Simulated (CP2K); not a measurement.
**Near-edge X-ray absorption of piperazine by TDDFT**

Wanted: line positions and strengths at the C K edge of piperazine.

Program: CP2K 2026.2. Level of theory: linear-response TDDFT with core-valence separation, all-electron GAPW. Results are calculated unless marked as measured.

This is a report of a sequence of runs, with most program output left out.

### Step 1. The starting structure

Bond lengths: C1–C2 1.544 Å, C2–N3 1.474 Å, N3–C4 1.474 Å, C4–C5 1.544 Å, C1–N6 1.474 Å, C5–N6 1.474 Å, C1–H7 1.097 Å, C1–H8 1.096 Å, C2–H9 1.097 Å, C2–H10 1.096 Å, N3–H11 1.021 Å, C4–H12 1.096 Å, C4–H13 1.097 Å, C5–H14 1.097 Å. Angles: C1–C2–N3 113.0°, C1–C2–H9 109.8°, C1–C2–H10 109.3°, N3–C2–H9 109.1°, N3–C2–H10 108.7°, H9–C2–H10 106.7°, C2–C1–N6 113.0°, C2–C1–H7 109.8°, C2–C1–H8 109.3°, N6–C1–H7 109.1°, N6–C1–H8 108.7°, H7–C1–H8 106.7°, C2–N3–C4 109.4°, C2–N3–H11 107.7°.

### Step 2. Relaxing the start structure

The start structure is a rough guess, built from the bonding pattern.

Contents of run.inp:

```
&GLOBAL
  PROJECT mol
  RUN_TYPE GEO_OPT
  PRINT_LEVEL LOW
  PREFERRED_DIAG_LIBRARY SCALAPACK
&END GLOBAL
&MOTION
  &GEO_OPT
    OPTIMIZER BFGS
    MAX_ITER 60
    MAX_FORCE 6.0E-4
    MAX_DR 6.0E-3
    RMS_DR 3.0E-3
  &END GEO_OPT
&END MOTION
&FORCE_EVAL
  &DFT
    BASIS_SET_FILE_NAME BASIS_MOLOPT_UZH
    POTENTIAL_FILE_NAME POTENTIAL_UZH
    CHARGE 0
    &MGRID
      CUTOFF 320
      REL_CUTOFF 40
    &END MGRID
    &SCF
      EPS_SCF 1.0E-6
      MAX_SCF 60
    &END SCF
    &XC
      &XC_FUNCTIONAL PBE
      &END XC_FUNCTIONAL
    &END XC
  &END DFT
  &SUBSYS
    &CELL
      ABC 12 12 12
      PERIODIC XYZ
    &END CELL
    &TOPOLOGY
      &CENTER_COORDINATES
      &END CENTER_COORDINATES
    &END TOPOLOGY
    &COORD
      C     1.426900    0.053000    0.061100
      C     0.640700   -1.275600    0.069500
      N    -0.658300   -1.179400   -0.619500
      C    -1.426900   -0.053000   -0.061100
      C    -0.640700    1.275600   -0.069500
      N     0.658300    1.179400    0.619500
      H     1.731700    0.298700   -0.963700
      H     2.347300   -0.067100    0.643100
      H     0.475900   -1.604200    1.103100
      H     1.239400   -2.053800   -0.416600
      H    -0.473500   -0.971900   -1.601900
      H    -2.347300    0.067100   -0.643100
      H    -1.731700   -0.298700    0.963700
      H    -0.475900    1.604200   -1.103100
      H    -1.239400    2.053800    0.416600
      H     0.473500    0.971900    1.601900
    &END COORD
    &KIND C
      BASIS_SET TZV2P-MOLOPT-PBE-GTH-q4
      POTENTIAL GTH-PBE-q4
    &END KIND
    &KIND N
      BASIS_SET TZV2P-MOLOPT-PBE-GTH-q5
      POTENTIAL GTH-PBE-q5
    &END KIND
    &KIND H
      BASIS_SET TZV2P-MOLOPT-PBE-GTH-q1
      POTENTIAL GTH-PBE-q1
    &END KIND
  &END SUBSYS
&END FORCE_EVAL
```

Launch:

```
$ OMP_NUM_THREADS=2 cp2k.psmp -i run.inp -o run.out
```

The job ended after 2.9 min (2 threads of Arm Neoverse V1, shared host; peak memory 1 GiB; 4.9 min of CPU time).

The optimisation converged. Bond lengths (Å): C1–C2 1.537, C1–N6 1.473, C2–N3 1.472, N3–C4 1.473, C4–C5 1.537, C5–N6 1.472, C–H 1.101 to 1.104, N–H 1.024.

### Step 3. C K edge, PBEh(45%), aug-cc-pVDZ

One atom of each bonding pattern is excited: C1 (bonded to C, N and 2 H), counted 4 times.

Contents of run.inp:

```
&GLOBAL
  PROJECT mol
  RUN_TYPE ENERGY
  PRINT_LEVEL LOW
  PREFERRED_DIAG_LIBRARY SCALAPACK
&END GLOBAL
&FORCE_EVAL
  &DFT
    BASIS_SET_FILE_NAME EMSL_BASIS_SETS
    POTENTIAL_FILE_NAME POTENTIAL
    AUTO_BASIS RI_XAS MEDIUM
    CHARGE 0
    &MGRID
      CUTOFF 300
      REL_CUTOFF 50
      NGRIDS 5
    &END MGRID
    &QS
      METHOD GAPW
    &END QS
    &POISSON
      PERIODIC NONE
      PSOLVER WAVELET
    &END POISSON
    &SCF
      SCF_GUESS ATOMIC
      EPS_SCF 1.0E-07
      MAX_SCF 60
    &END SCF
    &XC
      &XC_FUNCTIONAL
        &HYB_GGA_XC_PBEH
          _BETA 0.45
        &END HYB_GGA_XC_PBEH
      &END XC_FUNCTIONAL
      &HF
        FRACTION 0.45
        &MEMORY
          MAX_MEMORY 6000
        &END MEMORY
      &END HF
    &END XC
    &XAS_TDP
      &DONOR_STATES
        DEFINE_EXCITED BY_INDEX
        ATOM_LIST 1
        STATE_TYPES 1s
        N_SEARCH 6
        LOCALIZE
      &END DONOR_STATES
      TAMM_DANCOFF T
      N_EXCITED 30
      GRID C 150 200
      &KERNEL
        RI_REGION 3
        &XC_FUNCTIONAL
          &HYB_GGA_XC_PBEH
            _BETA 0.45
          &END HYB_GGA_XC_PBEH
        &END XC_FUNCTIONAL
        &EXACT_EXCHANGE
          FRACTION 0.45
        &END EXACT_EXCHANGE
      &END KERNEL
    &END XAS_TDP
    &LOCALIZE
    &END LOCALIZE
  &END DFT
  &SUBSYS
    &CELL
      ABC 13 13 13
      PERIODIC NONE
    &END CELL
    &TOPOLOGY
      &CENTER_COORDINATES
      &END CENTER_COORDINATES
    &END TOPOLOGY
    &COORD
      C     1.436831    0.047451    0.060102
      C     0.658448   -1.278428    0.065160
      N    -0.663693   -1.190196   -0.576467
      C    -1.436831   -0.047451   -0.060102
      C    -0.658448    1.278428   -0.065160
      N     0.663693    1.190196    0.576467
      H     1.737300    0.289786   -0.974568
      H     2.362189   -0.042428    0.650075
      H     0.499593   -1.603173    1.108768
      H     1.236087   -2.072236   -0.433181
      H    -0.537373   -1.077454   -1.586478
      H    -2.362189    0.042428   -0.650075
      H    -1.737300   -0.289786    0.974568
      H    -0.499593    1.603173   -1.108768
      H    -1.236087    2.072236    0.433181
      H     0.537373    1.077454    1.586478
    &END COORD
    &KIND C
      BASIS_SET aug-cc-pVDZ
      POTENTIAL ALL
    &END KIND
    &KIND N
      BASIS_SET aug-cc-pVDZ
      POTENTIAL ALL
    &END KIND
    &KIND H
      BASIS_SET aug-cc-pVDZ
      POTENTIAL ALL
    &END KIND
  &END SUBSYS
&END FORCE_EVAL
```

The job ended after 1.7 min (2 threads; peak memory 2.7 GiB).

228 basis functions. The leading line of an atom is its first one with 35 % of the strongest within 2.5 eV of its lowest line over the strength cut. The first lines with a strength over 0.0015, states within 0.01 eV together:

```
                                atom  energy (eV)  states  strength, one atom
C1 (bonded to C, N and 2 H), 4 alike       284.31       1              0.0128
                                           284.70       1              0.0154
                                           285.33       1              0.0037
                                           285.52       1              0.0041
                                           285.80       1              0.0049
                                           285.95       1              0.0073
                                           286.58       1              0.0040
```

On this uncorrected scale the thresholds (GW2X ionisation energy less its shift, from the run below) lie at C1 286.3 eV; lines above them are discretised continuum.

Broadened with Gaussians of full width 0.5 eV, alike atoms added (oscillator strength per eV; rows of zeros left out):

```
E (eV)    sum
283.75  0.003
284.00  0.035
284.25  0.105
284.50  0.138
284.75  0.124
285.00  0.053
285.25  0.045
285.50  0.071
285.75  0.094
286.00  0.085
286.25  0.044
286.50  0.066
286.75  0.136
287.00  0.143
287.25  0.109
287.50  0.110
287.75  0.138
288.00  0.151
288.25  0.132
288.50  0.091
288.75  0.087
289.00  0.103
289.25  0.090
289.50  0.066
289.75  0.038
```

### Step 4. GW2X correction, C K edge

Changed: GW2X switched on. The orbitals of the earlier run with this functional and basis are copied in, so most of the SCF is skipped.

Changes to run.inp since step 3:

```diff
@@ -25,3 +25,3 @@
     &SCF
-      SCF_GUESS ATOMIC
+      SCF_GUESS RESTART
       EPS_SCF 1.0E-07
@@ -64,2 +64,4 @@
       &END KERNEL
+      &GW2X
+      &END GW2X
     &END XAS_TDP
```

The job ended after 41 s (2 threads; peak memory 2.7 GiB).

The closing ENERGY line (-266.190 Ha) differs from the SCF total energy (-267.685 Ha); it is printed after the GW2X step and isn't used here.

Against PBEh(45%) in aug-cc-pVDZ, the leading line moves by +6.00 eV, to 290.31 eV.

```
atom  GW2X shift (eV)  core ionisation energy (eV)  leading line (eV)  term value (eV)
  C1             6.00                       292.35             290.31             2.04
```

### Step 5. Another functional, C K edge

Changed: functional from PBEh(45%) to PBEh(60%).

Changes to run.inp since step 3:

```diff
@@ -32,3 +32,3 @@
         &HYB_GGA_XC_PBEH
-          _BETA 0.45
+          _BETA 0.60
         &END HYB_GGA_XC_PBEH
@@ -36,3 +36,3 @@
       &HF
-        FRACTION 0.45
+        FRACTION 0.6
         &MEMORY
@@ -57,3 +57,3 @@
           &HYB_GGA_XC_PBEH
-            _BETA 0.45
+            _BETA 0.60
           &END HYB_GGA_XC_PBEH
@@ -61,3 +61,3 @@
         &EXACT_EXCHANGE
-          FRACTION 0.45
+          FRACTION 0.6
         &END EXACT_EXCHANGE
```

Run time: 1.7 min. Hardware: 2 threads; peak memory 2.7 GiB.

Against PBEh(45%) in aug-cc-pVDZ, the leading line moves by +4.69 eV, to 289.00 eV; the strength of C1's goes from 0.0128 to 0.0238.

### Step 6. GW2X on another functional, C K edge

Changed: functional from PBEh(45%) to PBEh(60%) and GW2X switched on. The orbitals of the earlier run with this functional and basis are copied in, so most of the SCF is skipped.

Changes to run.inp since step 3:

```diff
@@ -25,3 +25,3 @@
     &SCF
-      SCF_GUESS ATOMIC
+      SCF_GUESS RESTART
       EPS_SCF 1.0E-07
@@ -32,3 +32,3 @@
         &HYB_GGA_XC_PBEH
-          _BETA 0.45
+          _BETA 0.60
         &END HYB_GGA_XC_PBEH
@@ -36,3 +36,3 @@
       &HF
-        FRACTION 0.45
+        FRACTION 0.6
         &MEMORY
@@ -57,3 +57,3 @@
           &HYB_GGA_XC_PBEH
-            _BETA 0.45
+            _BETA 0.60
           &END HYB_GGA_XC_PBEH
@@ -61,5 +61,7 @@
         &EXACT_EXCHANGE
-          FRACTION 0.45
+          FRACTION 0.6
         &END EXACT_EXCHANGE
       &END KERNEL
+      &GW2X
+      &END GW2X
     &END XAS_TDP
```

The job ended after 41 s (2 threads; peak memory 2.7 GiB; 75 s of CPU time).

The closing ENERGY line (-266.197 Ha) differs from the SCF total energy (-267.714 Ha); it is printed after the GW2X step and isn't used here.

Against PBEh(45%) in aug-cc-pVDZ, the leading line moves by +5.31 eV, to 289.62 eV.

```
atom  GW2X shift (eV)  core ionisation energy (eV)  leading line (eV)  term value (eV)
  C1             0.62                       292.49             289.62             2.87
```

### Step 7. Another basis, C K edge

Changed: basis from aug-cc-pVDZ to pc-1.

Changes to run.inp since step 3:

```diff
@@ -96,3 +96,3 @@
     &KIND C
-      BASIS_SET aug-cc-pVDZ
+      BASIS_SET pc-1
       POTENTIAL ALL
@@ -100,3 +100,3 @@
     &KIND N
-      BASIS_SET aug-cc-pVDZ
+      BASIS_SET pc-1
       POTENTIAL ALL
@@ -104,3 +104,3 @@
     &KIND H
-      BASIS_SET aug-cc-pVDZ
+      BASIS_SET pc-1
       POTENTIAL ALL
```

Wall time 46 s (2 threads); peak memory 1.3 GiB; 76 s of CPU time.

Against PBEh(45%) in aug-cc-pVDZ, the leading line moves by +0.40 eV, to 284.71 eV; the strength of C1's goes from 0.0128 to 0.0239.

```
                                atom  energy (eV)  states  strength, one atom
C1 (bonded to C, N and 2 H), 4 alike       284.71       1              0.0239
                                           285.07       1              0.0326
                                           286.12       1              0.0186
                                           286.58       1              0.0108
```

### Step 8. A changed run, C K edge

In this try the input is made faulty on purpose, to show what that does.

Changes to run.inp since step 3:

```diff
@@ -13,3 +13,3 @@
     &MGRID
-      CUTOFF 300
+      CUTOFF 60
       REL_CUTOFF 50
```

The job ended after 89 s (2 threads; peak memory 2 GiB; 2.9 min of CPU time).

The input has a fault: the plane-wave cutoff is far too low. Against PBEh(45%) in aug-cc-pVDZ, the leading line moves by +3.37 eV, to 287.68 eV; the strength of C1's goes from 0.0128 to 0.0117. The next line of C1 over the strength cut lies 0.33 eV higher, against 0.39.

```
                                atom  energy (eV)  states  strength, one atom
C1 (bonded to C, N and 2 H), 4 alike       287.68       1              0.0117
                                           288.01       1              0.0181
                                           288.65       1              0.0053
                                           288.87       1              0.0047
```

### Step 9. The C K edge level by level

```
           level  exact exchange (%)  C1 (eV)
       PBEh(45%)                  45   284.31
       PBEh(60%)                  60   289.00
PBEh(45%) + GW2X                  45   290.31
PBEh(60%) + GW2X                  60   289.62
```

Leading lines.

### Step 10. Outcome

| Property | Result |
| --- | --- |
| C 1s ionisation energy, PBEh(45%) + GW2X | C1 292.35 eV |
| C K edge, leading lines, PBEh(45%) + GW2X | C1 290.31 eV |

With GW2X the ionisation energy of C1 follows the functional less (292.35 and 292.49 eV) than the term value does (2.04 and 2.87 eV). At the C K edge the leading line of C1 moves from 284.3 eV (PBEh(45%)) to 289.0 eV (PBEh(60%)); with GW2X it lies at 290.3 eV (PBEh(45%)) and 289.6 eV (PBEh(60%)). Lines are vertical, at one geometry, with no vibrational structure. GW2X ionisation energies and lines can be off by 1 to 2 eV either way, and a good line position may hide errors that cancel. These values hold no scalar relativity, about 0.1 eV for C 1s. Rydberg lines, and the discretised continuum above threshold, depend on the basis and the box.

[Logs are printed without paths, hosts, clocks, repeated set-up lines and the standing remarks that a program may print on its own settings, such as how far it seeks lower states.]

[Hosts, paths, dates, database ids (printed as entryN), source tags and the programs' standing remarks are cut or masked in the printed files.]
